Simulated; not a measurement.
# NbB3 (built on the sites of a database entry of TaGa3): phonons and vibrational spectra, part 2 of 2

Aim: the phonons of NbB3 (built on the sites of a database entry of TaGa3) at a cell relaxed beforehand at this level. After the zone centre comes a 2×2×2 q mesh on a 20×20×20 k mesh.

DFT PBE+D3(BJ), scalar-relativistic, plane waves, PAW.

So far. Step 2 (Zone-centre response): Before it was imposed, the acoustic sum rule was missed by 2.0e-5 eV/Å². Small misses are needed for a sound result but don't prove that mesh and cutoff are converged. The lowest optical mode is imaginary, 461.5i cm⁻¹, so the energy falls along it.

The structure was built from a prototype and need not be the compound's stable phase.

## Step 3: The dispersion

Stability and thermal properties need the whole zone. Linear response on a 2×2×2 q mesh gives force constants as far as a supercell of that size would.

File input.yaml:

```yaml
crystal:
  lattice:
    - [-1.5605918717, 1.5605918717, 3.6826816775]
    - [1.5605918717, -1.5605918717, 3.6826816775]
    - [1.5605918717, 1.5605918717, -3.6826816775]
  atoms:
    - { symbol: Nb, position: [0.0, 0.0, 0.0] }
    - { symbol: B, position: [0.5, 0.5, 0.0] }
    - { symbol: B, position: [0.75, 0.25, 0.5] }
    - { symbol: B, position: [0.25, 0.75, 0.5] }
kpoints:
  mp_grid: { grid: [20, 20, 20] }
hamiltonian:
  xc: pbe
  dispersion: d3bj
scf:
  occupations: { method: methfessel_paxton, width: 0.2 }
output:
  eigenvalues: true
phonons:
  method: dfpt
  qmesh: [2, 2, 2]
  temperatures: { t_max: 1000, t_step: 50 }
  qpath:
    path:
      - [[0.0, 0.0, 0.0], [0.0, 0.0, 0.5], [0.25, 0.25, 0.25], [0.0, 0.5, 0.0], [0.0, 0.0, 0.0], [0.5, 0.5, -0.5], [0.29489421, 0.70510579, -0.29489421]]
      - [[-0.29489421, 0.29489421, 0.29489421], [0.0, 0.0, 0.0]]
      - [[0.0, 0.0, 0.5], [-0.08978842, 0.08978842, 0.5]]
      - [[0.5, 0.5, -0.08978842], [0.5, 0.5, -0.5]]
    npoints: 10
```

The run is started by

```sh
$ dft run input.yaml --threads 8 --pin off --max-ram 14336MiB --backend cpu --events-out ev --progress --plain --runs-dir out
```

Numbers of over 12 decimals in the logs are rounded to 6 here.

Log:

```text
Warning: phonons: the dynamical matrix that this run interpolates holds no multipole term above the dipole-dipole one, and a site of this crystal is no centre of inversion, so its interpolated transverse optical and acoustic branches and sound speeds can stay off near Gamma, and the density of states and the thermodynamics with them. What a run solves at a wave vector of phonons.qpoints, Gamma apart, where the deck admits one, is free of this, and under fd what a larger phonons.supercell samples
[...]
Crystal: 4 atoms, lattice volume = 35.876 Å³
Basis set: ecut = 420 eV, 713 PW (Γ), exchange–correlation on 60×60×60 points (8 copies of the dense FFT grid, shifted against one another)
Bands: 15, of which v1, the nominal top of the filled ones, is band 11 counted from 1 (10 counted from 0)
Symmetry: 16 space group operations
k-points: 641 of 8000
[...]
SCF iter   1: F=—  HF=-5020.176156 eV  |F-HF|=—  |Δ(HF+E_count)|=         —  Δρ=6.08e-3  dr2=1.14e-2  ethr=1.77e-3  ⟨swp⟩=5.5  Hψ=47267  notcnv=0
[...]
SCF iter   8: F=-5020.173466 eV  HF=-5020.173466 eV  |F-HF|=1.82e-12  |Δ(HF+E_count)|=  3.27e-11  S|Δr|=    0.00e0  Δρ=8.22e-8  dr2=1.35e-12  ethr=1.00e-12  ⟨swp⟩=5.0  Hψ=38097  notcnv=0
[...]
SCF 1 converged in 8 iterations: F = -5020.173466 eV  dr2 = 1.35e-12
[...]
iter 1 solved again at ethr=3.53e-8 eV; its pass at ethr=3.10e-3 eV (dr2=7.77e-6 eV) is discarded
SCF iter   1: F=—  HF=-5020.173466 eV  |F-HF|=—  |Δ(HF+E_count)|=         —  Δρ=4.26e-7  dr2=8.41e-11  ethr=3.53e-8  ⟨swp⟩=3.0  Hψ=73778  notcnv=0
eigensolver tolerance schedule: the retry pair's looser diagonalisation over-reported the residual by 92354.32 of it (diagonalisation noise at an unbounded share of the residual, at the tolerance the schedule requests for it); recorded, not acted on — ethr = c·dr2/N_el stays at c = 1.0e-1
[...]
SCF iter   2: F=—  HF=-5020.173466 eV  |F-HF|=—  |Δ(HF+E_count)|=   5.79e-7  S|Δr|=    0.00e0  Δρ=2.74e-7  dr2=4.25e-11  ethr=1.00e-12  ⟨swp⟩=3.0  Hψ=23156  notcnv=0
[...]
SCF iter   4: F=-5020.173466 eV  HF=-5020.173466 eV  |F-HF|=9.09e-13  |Δ(HF+E_count)|=  3.64e-12  S|Δr|=    0.00e0  Δρ=4.14e-8  dr2=7.23e-13  ethr=1.00e-12  ⟨swp⟩=2.1  Hψ=19524  notcnv=0
SCF 2 converged in 4 iterations: F = -5020.173466 eV  dr2 = 7.23e-13
phonons: the bands overlap, so this run is a metal and interpolates without the dipole-dipole term. If the crystal is really an insulator or semiconductor, its LO-TO splitting is missing
NSCF: frozen V_eff on 641 k-points
[...]
DFPT response loops at q = (0, 0, 0) (fractional): preconditioner auto → Kerker (q_TF=auto, 2.515 Å⁻¹) (partly filled bands, converged f_vac=0.000); β = 1.00, the filter's whole step (`scf.mixing.beta` (0.50) is not read by the response loops under this deck's `scf.mixing.preconditioner`; to damp them name `kerker` or `kerker_dos`, under which they read `scf.mixing.beta`, and type it under 1.00, their step now; both keys bind the ground state too); Broyden in place of MSR1
[...]
SCF converged after 8 iterations
[...]
Free energy (F): -5020.173466 eV
[...]
Internal energy: -5020.173861 eV  (E = F + TS)
E sigma→0 (E₀):  -5020.173565 eV
Entropy (-TS):   0.000395 eV (0.099 meV/atom)
Fermi energy:    15.989449 eV
[...]
--- Band table (eV; the first three rows and the last of 641) ---
  k-point 0: bands = [... 7 lower, 11.5634, 12.1902, 12.1902, 16.8740, 16.8740, 17.0103, 17.3901, 21.1606]
  k-point 1: bands = [... 7 lower, 11.5596, 11.9970, 12.4936, 15.6759, 17.0177, 17.2964, 18.5187, 20.6015]
  k-point 2: bands = [... 7 lower, 11.5251, 11.5593, 13.0103, 14.2837, 17.4262, 18.0442, 19.6902, 19.9654]
  k-point 640: bands = [... 7 lower, 13.3990, 13.3990, 14.2794, 16.6493, 16.6493, 17.5092, 19.0692, 19.0692]
--- Phonons (Γ-DFPT): 6 representative perturbations + reference (Σ response iterations 18) ---
  ASR residual: 2.098e-5 → 0.000e0 eV/Å²; symmetrization residual: 3.588e-6 eV/Å²
[...]
ASR residual per site (eV/Å²): 2.10e-5 8.88e-6 1.94e-5 1.94e-5
[...]
--- Phonons (arbitrary-q DFPT): 4 irreducible q on the 2×2×2 mesh ---
  q = [0.0000, 0.0000, 0.0000] (star 1, of the zone-centre solve; hermiticity 2.87e-7, symmetrization 9.95e-15): -461.49 -297.65 -297.65 -0.00 0.00 0.00 262.18 262.18 477.47 546.24 670.75 670.75
  q = [0.0000, 0.0000, -0.5000] (star 2, 6 solved perturbations in 9834 linear systems a pass and spin channel, the states on 2112 of 8000 k-point pairs; hermiticity 9.66e-8, symmetrization 4.58e-14): -455.39 -292.85 228.61 237.43 281.28 289.30 414.71 433.07 530.42 541.75 701.61 711.87
  q = [0.0000, -0.5000, 0.0000] (star 4, 9 solved perturbations on 2112 of 8000 k-point pairs; hermiticity 7.11e-8, symmetrization 1.67e-14): -403.92 -103.67 167.03 201.23 312.97 331.88 352.11 369.49 532.19 548.62 582.15 724.28
[...]
sum rule: each row above includes the acoustic sum rule's correction from the zone centre's row sums; it moved no ω² by more than (0.70 cm⁻¹)²
  mesh force constants: q→R imaginary residual 3.47e-18; ASR residual 2.098e-5 → 0.000e0 eV/Å²; symmetrization residual 2.132e-14 eV/Å²
  interpolated dispersion: 94 rows × 12 modes
  density of states and harmonic sums: on the 22×22×28 q-mesh, interpolated from the force constants of a 2×2×2 supercell (no non-analytic term)
  largest difference from the sums on the solved wave vectors: F 7.90e-2 eV, S 1.11e-4 and C_V 3.57e-5 eV/K
  zero-point energy: 0.246684 eV/cell   skipped modes (ω ≤ 0): 7838, of them read as no rigid motion or as one in doubt: 7835 (2.251e0 modes/cell left out, lowest -461.49 cm⁻¹)   left out of the sums: 1.88e-1 of the cell's modes: C_V's classical limit lies that fraction below 3 k_B per atom; for a crystal, a wire or a layer, F and S can be off by more, and a phonons.interpolated_qmesh denser along its periods is the remedy for the sampling
```

The job ended after 4.1 min (8 threads of Intel Xeon Platinum 8488C (Sapphire Rapids), shared host; peak memory 3.2 GiB).

This step gave:

| Property | Result |
| --- | --- |
| sum-rule residual before enforcement | 2.10e-5 eV/Å² |
| lowest frequency on the path | -461.5 cm⁻¹ |
| highest frequency on the path or at a solved wavevector | 724.3 cm⁻¹ |
| lowest mode on the q mesh (acoustic modes at Γ apart) | -461.5 cm⁻¹ |

Frequencies (cm⁻¹) solved at each irreducible wavevector; negative means imaginary. Frequencies by wavevector, by row:

```
q in reciprocal lattice units  star  mode 1  mode 2  mode 3  mode 4  mode 10  mode 11  mode 12
                        0 0 0     1  -461.5  -297.6  -297.6       0    546.2    670.8    670.8
                     0 0 -0.5     2  -455.4  -292.9   228.6   237.4    541.8    701.6    711.9
                     0 -0.5 0     4  -403.9  -103.7     167   201.2    548.6    582.1    724.3
               -0.5 -0.5 -0.5     1  -370.8  -314.4  -314.4   164.8    562.9    663.1    663.1
```

Interpolated from a 2×2×2 q mesh, rough between the solved points. The phonon branches at the labelled points (cm⁻¹):

```
     point  branch 1  branch 2  branch 3  branch 4  branch 9  branch 10  branch 11  branch 12
         Γ      -462      -298      -298         0       478        546        671        671
   halfway      -439      -275       174       208       508        540        656        690
         X      -455      -293       229       237       530        542        702        712
   halfway      -455      -258       181       237       532        540        703        710
         P      -455      -169       -87       256       536        536        707        707
   halfway      -430      -113       -53       271       534        542        652        714
         N      -404      -104       167       201       532        549        582        724
   halfway      -431      -240      -149       147       504        546        632        697
         Γ      -462      -298      -298         0       478        546        671        671
   halfway      -417      -306      -306       120       520        554        667        667
         M      -371      -314      -314       165       562        563        663        663
   halfway      -377      -258      -172       217       558        558        638        684
         S      -394       -88       198       231       543        550        589        719
jump to S0      -394       -88       198       231       543        550        589        719
   halfway      -433      -216      -103       138       501        543        621        705
         Γ      -462      -298      -298         0       478        546        671        671
 jump to X      -455      -293       229       237       530        542        702        712
   halfway      -453      -285       225       243       531        542        699        711
         R      -446      -261       212       260       533        544        690        709
jump to G′      -446      -261       212       260       533        544        690        709
   halfway      -389      -174        91       193       552        556        646        685
         M      -371      -314      -314       165       562        563        663        663
```

The phonon density of states has structure finer than the step of the table below, so its rows give means over 25 cm⁻¹, whole bins alone (the curve runs from -465 to 725 cm⁻¹). Peaks (cm⁻¹: height): -435.0: 0.0176, 295.0: 0.0360, 375.0: 0.0247, 545.0: 0.0751, 705.0: 0.0310.

Tetrahedra on a 22×22×28 mesh, mean over bins of 10 cm-1. Interpolated from a 2×2×2 q mesh, rough between the solved points. The phonon density of states by wavenumber; means over each step:

wavenumber (cm⁻¹), phonon density of states (1/cm⁻¹/cell) and a bar:
```
     -450     0.0087 ######
     -425     0.0167 ###########
     -400     0.0116 ########
     -375     0.0028 ##
     -350     0.0000 
     -325     0.0002 
     -300     0.0030 ##
     -275     0.0067 ####
     -250     0.0069 #####
     -225     0.0062 ####
     -200     0.0056 ####
     -175     0.0052 ###
     -150     0.0046 ###
     -125     0.0037 ##
     -100     0.0032 ##
      -75     0.0020 #
      -50     0.0012 #
      -25     0.0011 #
        0     0.0011 #
       25     0.0012 #
       50     0.0017 #
       75     0.0030 ##
      100     0.0051 ###
      125     0.0093 ######
      150     0.0115 ########
      175     0.0124 ########
      200     0.0135 #########
      225     0.0153 ##########
      250     0.0177 ############
      275     0.0262 #################
      300     0.0347 #######################
      325     0.0254 #################
      350     0.0137 #########
      375     0.0190 #############
      400     0.0141 #########
      425     0.0055 ####
      450     0.0001 
      475     0.0008 #
      500     0.0053 ####
      525     0.0269 ##################
      550     0.0450 ##############################
      575     0.0031 ##
      600     0.0059 ####
      625     0.0095 ######
      650     0.0147 ##########
      675     0.0141 #########
      700     0.0240 ################
```

The partial phonon density of states has structure finer than the step of the table below, so its rows give means over 50 cm⁻¹, whole bins alone (the curve runs from -472 to 756 cm⁻¹). Peaks (cm⁻¹: height): B -425.2: 0.0166, -263.1: 0.00684, 377.7: 0.0191, 539.8: 0.0536, 709.6: 0.0239; Nb 300.5: 0.0217.

Phonopy on the run's constants, 19x19x21 mesh, Gaussian sigma 8.8 cm-1. Interpolated from a 2×2×2 q mesh, rough between the solved points. Table of partial phonon density of states by wavenumber; means over each step; values in 1/cm⁻¹/cell:

```
wavenumber (cm⁻¹)        B       Nb
             -400   0.0108   7.7e-5
             -350   4.6e-4   5.4e-6
             -300  0.00316   8.6e-5
             -250  0.00642   3.5e-4
             -200  0.00519   4.2e-4
             -150  0.00413   4.9e-4
             -100  0.00251   4.1e-4
              -50  0.00137   2.1e-4
                0   4.5e-4   9.0e-5
               50  0.00135   5.3e-4
              100  0.00334  0.00223
              150  0.00573  0.00573
              200  0.00582  0.00779
              250  0.00681   0.0119
              300   0.0119   0.0196
              350   0.0117  0.00540
              400   0.0136   4.0e-4
              450  0.00103   2.1e-5
              500  0.00690   6.5e-4
              550   0.0315   7.9e-4
              600  0.00549   2.4e-4
              650   0.0123  0.00102
              700   0.0182  0.00147
```

Symmetry leaves 4 wavevectors to solve. The lowest mode among them, the acoustic zeros apart, lies at Γ and is imaginary, 461.5i cm⁻¹, so the energy falls along it.

## Step 4: Isotope substitution

An isotope changes the mass and not the force constants, so no new electronic calculation is needed; the shifts show which modes move this element.

The same force constants with the mass of B changed from 10.810 to 10.013 u (phonopy, no LO-TO term). Both lists are sorted by frequency; levels can cross, so a row need not hold one and the same mode. Modes under 3 cm⁻¹ are left out. Isotope shifts, by row, the first 40 of 45 rows:

```
             q  rank  natural mass (cm⁻¹)  changed mass (cm⁻¹)
         0 0 0     1               -461.5               -478.5
         0 0 0     2               -297.6               -309.3
         0 0 0     3               -297.6               -309.3
         0 0 0     7                262.2                271.2
         0 0 0     8                262.2                271.2
         0 0 0     9                477.5                492.4
         0 0 0    10                546.2                567.6
         0 0 0    11                670.8                693.2
         0 0 0    12                670.8                693.2
      0 0 -0.5     1               -455.4               -473.2
      0 0 -0.5     2               -292.9               -303.5
      0 0 -0.5     3                228.6                  230
      0 0 -0.5     4                237.4                246.7
      0 0 -0.5     5                281.3                282.4
      0 0 -0.5     6                289.3                290.1
      0 0 -0.5     7                414.7                430.9
      0 0 -0.5     8                433.1                  450
      0 0 -0.5     9                530.4                549.7
      0 0 -0.5    10                541.8                562.9
      0 0 -0.5    11                701.6                726.4
      0 0 -0.5    12                711.9                736.7
      0 -0.5 0     1               -403.9               -419.7
      0 -0.5 0     2               -103.7                 -107
      0 -0.5 0     3                  167                168.9
      0 -0.5 0     4                201.2                209.1
      0 -0.5 0     5                  313                315.2
      0 -0.5 0     6                331.9                334.2
      0 -0.5 0     7                352.1                360.1
      0 -0.5 0     8                369.5                383.9
      0 -0.5 0     9                532.2                551.7
      0 -0.5 0    10                548.6                  570
      0 -0.5 0    11                582.1                604.9
      0 -0.5 0    12                724.3                752.6
-0.5 -0.5 -0.5     1               -370.8               -385.1
-0.5 -0.5 -0.5     2               -314.4               -326.5
-0.5 -0.5 -0.5     3               -314.4               -326.5
-0.5 -0.5 -0.5     4                164.8                165.8
-0.5 -0.5 -0.5     5                164.8                165.8
-0.5 -0.5 -0.5     6                306.2                306.4
-0.5 -0.5 -0.5     7                320.2                332.7
```

A mode of this element alone would shift by +3.90 %. The highest zone-centre frequency without the field goes from 670.8 to 693.2 cm⁻¹ (+3.3 %).

## Step 5: What came out

```
space group (within 0.01 Å)                             : I4/mmm
volume per atom                                         : 8.97 Å³
electronic character                                    : no gap on this mesh
highest optical mode at the zone centre (no LO-TO term) : 671 cm⁻¹
lowest optical zone-centre mode                         : -461 cm⁻¹
lowest mode on the q mesh (acoustic modes at Γ apart)   : -461 cm⁻¹
highest frequency on the path or at a solved wavevector : 724 cm⁻¹
imaginary modes on the 2×2×2 q mesh                     : yes
```

Modes are clearly imaginary (beyond 10i cm⁻¹) at 4 of the 4 irreducible wavevectors, most at Γ (461.5i cm⁻¹), so this structure is not a minimum of the energy. The optical modes at Γ span -461 to 671 cm⁻¹ (negative means imaginary). The highest mode in this list at Γ, 670.8 cm⁻¹, is mostly motion of B (85 % of the kinetic energy). The q mesh stands for a supercell only 6.2 Å across, so branches between the solved wavevectors are rough. With no gap, or one that is small against the smearing, the frequencies hang on the k mesh and the smearing, most of all near Kohn anomalies. A phonon run warned that its eigensolver left some bands unconverged in a pass. In the phonons the program treats the change of the C6 weights of the dispersion term with coordination only in part. The starting cell was built on a prototype and not taken from a measurement, so the phase need not exist. These are harmonic frequencies at zero temperature: anharmonic shifts, linewidths and thermal expansion are left out.

[Logs are printed without paths, hosts, clocks, repeated set-up lines and the standing remarks that a program may print on its own settings, such as how far it seeks lower states.]

[Hosts, paths, dates, database ids (printed as entryN), source tags and the programs' standing remarks are cut or masked in the printed files.]
